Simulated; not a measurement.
# AlN in GaN: predicting the transmission of holes through a thicker layer

**Method.** Plane waves with PAW datasets, PBEsol. A layer of AlN (zinc blende 001) is set into GaN (zinc blende 001), which serves as both leads, on a net of side 3.111 Å (strains of −3.3 and 0.0 % against typed lattice constants near PBE's; against this functional's own they differ, even in sign), with spacings from relaxations of each crystal; the joins are as laid, not relaxed. T is the transmission of one spin for holes 0.15 eV into the lead's valence band (from the first grid energy with a channel), at the zone centre across the current, summed over the channels open there; d is the cell's length less the lead's stretch. The valence offset, layer less lead, is −1.06 eV between the band edges, whatever their valley.

What is known so far:

| stack (planes) | d (Å) | T |
| --- | --- | --- |
| GaN 16 / AlN 2 | 2.22 | 0.439 |
| GaN 16 / AlN 4 | 4.39 | 0.0558 |
| GaN 16 / AlN 8 | 8.75 | 8.30e−4 |
| GaN 16 / AlN 10 | 10.92 | 1.03e−4 |

Task: A further stack, GaN 16 / AlN 12, has d = 13.10 Å. Fit T ∝ exp(−βd) to the rows shown and predict its T.

**Worked fit.** Take y = ln T: −0.82, −2.89, −7.09 and −9.19. The means are d = 6.57 Å and y = −5.00; Σ(Δd Δy) = −45.55 and Σ(Δd)² = 47.35, so the slope is −0.962 Å⁻¹ (β = 0.962 Å⁻¹). At d = 13.10 Å, y = −5.00 − 0.962 × 6.53 = −11.28, or T = 1.26e−5.

What the calculation gave: The run gave T = 1.28e−5. The prediction is 0.989 times that, a miss under 10 %.

Caveats: The energy is tied to a grid of 0.07 eV, and to each cell's own Fermi level, so its depth in the band drifts by up to a step between stacks, which bends ln T. Semilocal functionals make gaps too small, often by an eV or more, which enters masses, offsets and β. No spin-orbit coupling. Series are chosen for lead steps under 40 meV (30 for wells), a barrier that blocks and a steady trend in the rows shown; the data set holds 236 series of this kind, and not all pass.

Wall times in the study that this comes from, which may hold more runs than are used here (PBEsol), all on 8 threads of Arm Neoverse N1, shared host:

| run | formula | atoms | k-mesh | cutoff | wall time |
| --- | --- | --- | --- | --- | --- |
| cell relaxation | GaN | 4 | 8×8×6 | 420 eV | 6.7 s |
| SCF and bands | GaN | 4 | 8×8×6 | 420 eV | 3.5 s |
| cell relaxation | AlN | 4 | 8×8×6 | 420 eV | 4 s |
| SCF and bands | AlN | 4 | 8×8×6 | 420 eV | 2.7 s |
| SCF and transmission | AlGa8N9 | 18 | 8×8×1 | 420 eV | 20 s |
| SCF and transmission | AlGa4N5 | 20 | 8×8×1 | 420 eV | 19 s |
| SCF and transmission | AlGa2N3 | 24 | 8×8×1 | 420 eV | 26 s |
| SCF and transmission | Al5Ga8N13 | 26 | 8×8×1 | 420 eV | 40 s |
| SCF, transmission and DOS | Al3Ga4N7 | 28 | 8×8×1 | 420 eV | 38 s |
| align-bands (post-processing) | Al3Ga4N7 | 28 | – | – | 0.12 s |
| relaxation of atoms | Al3Ga4N7 | 28 | 8×8×1 | 420 eV | 58 s |
| SCF and transmission | Al3Ga4N7 | 28 | 8×8×1 | 420 eV | 34 s |
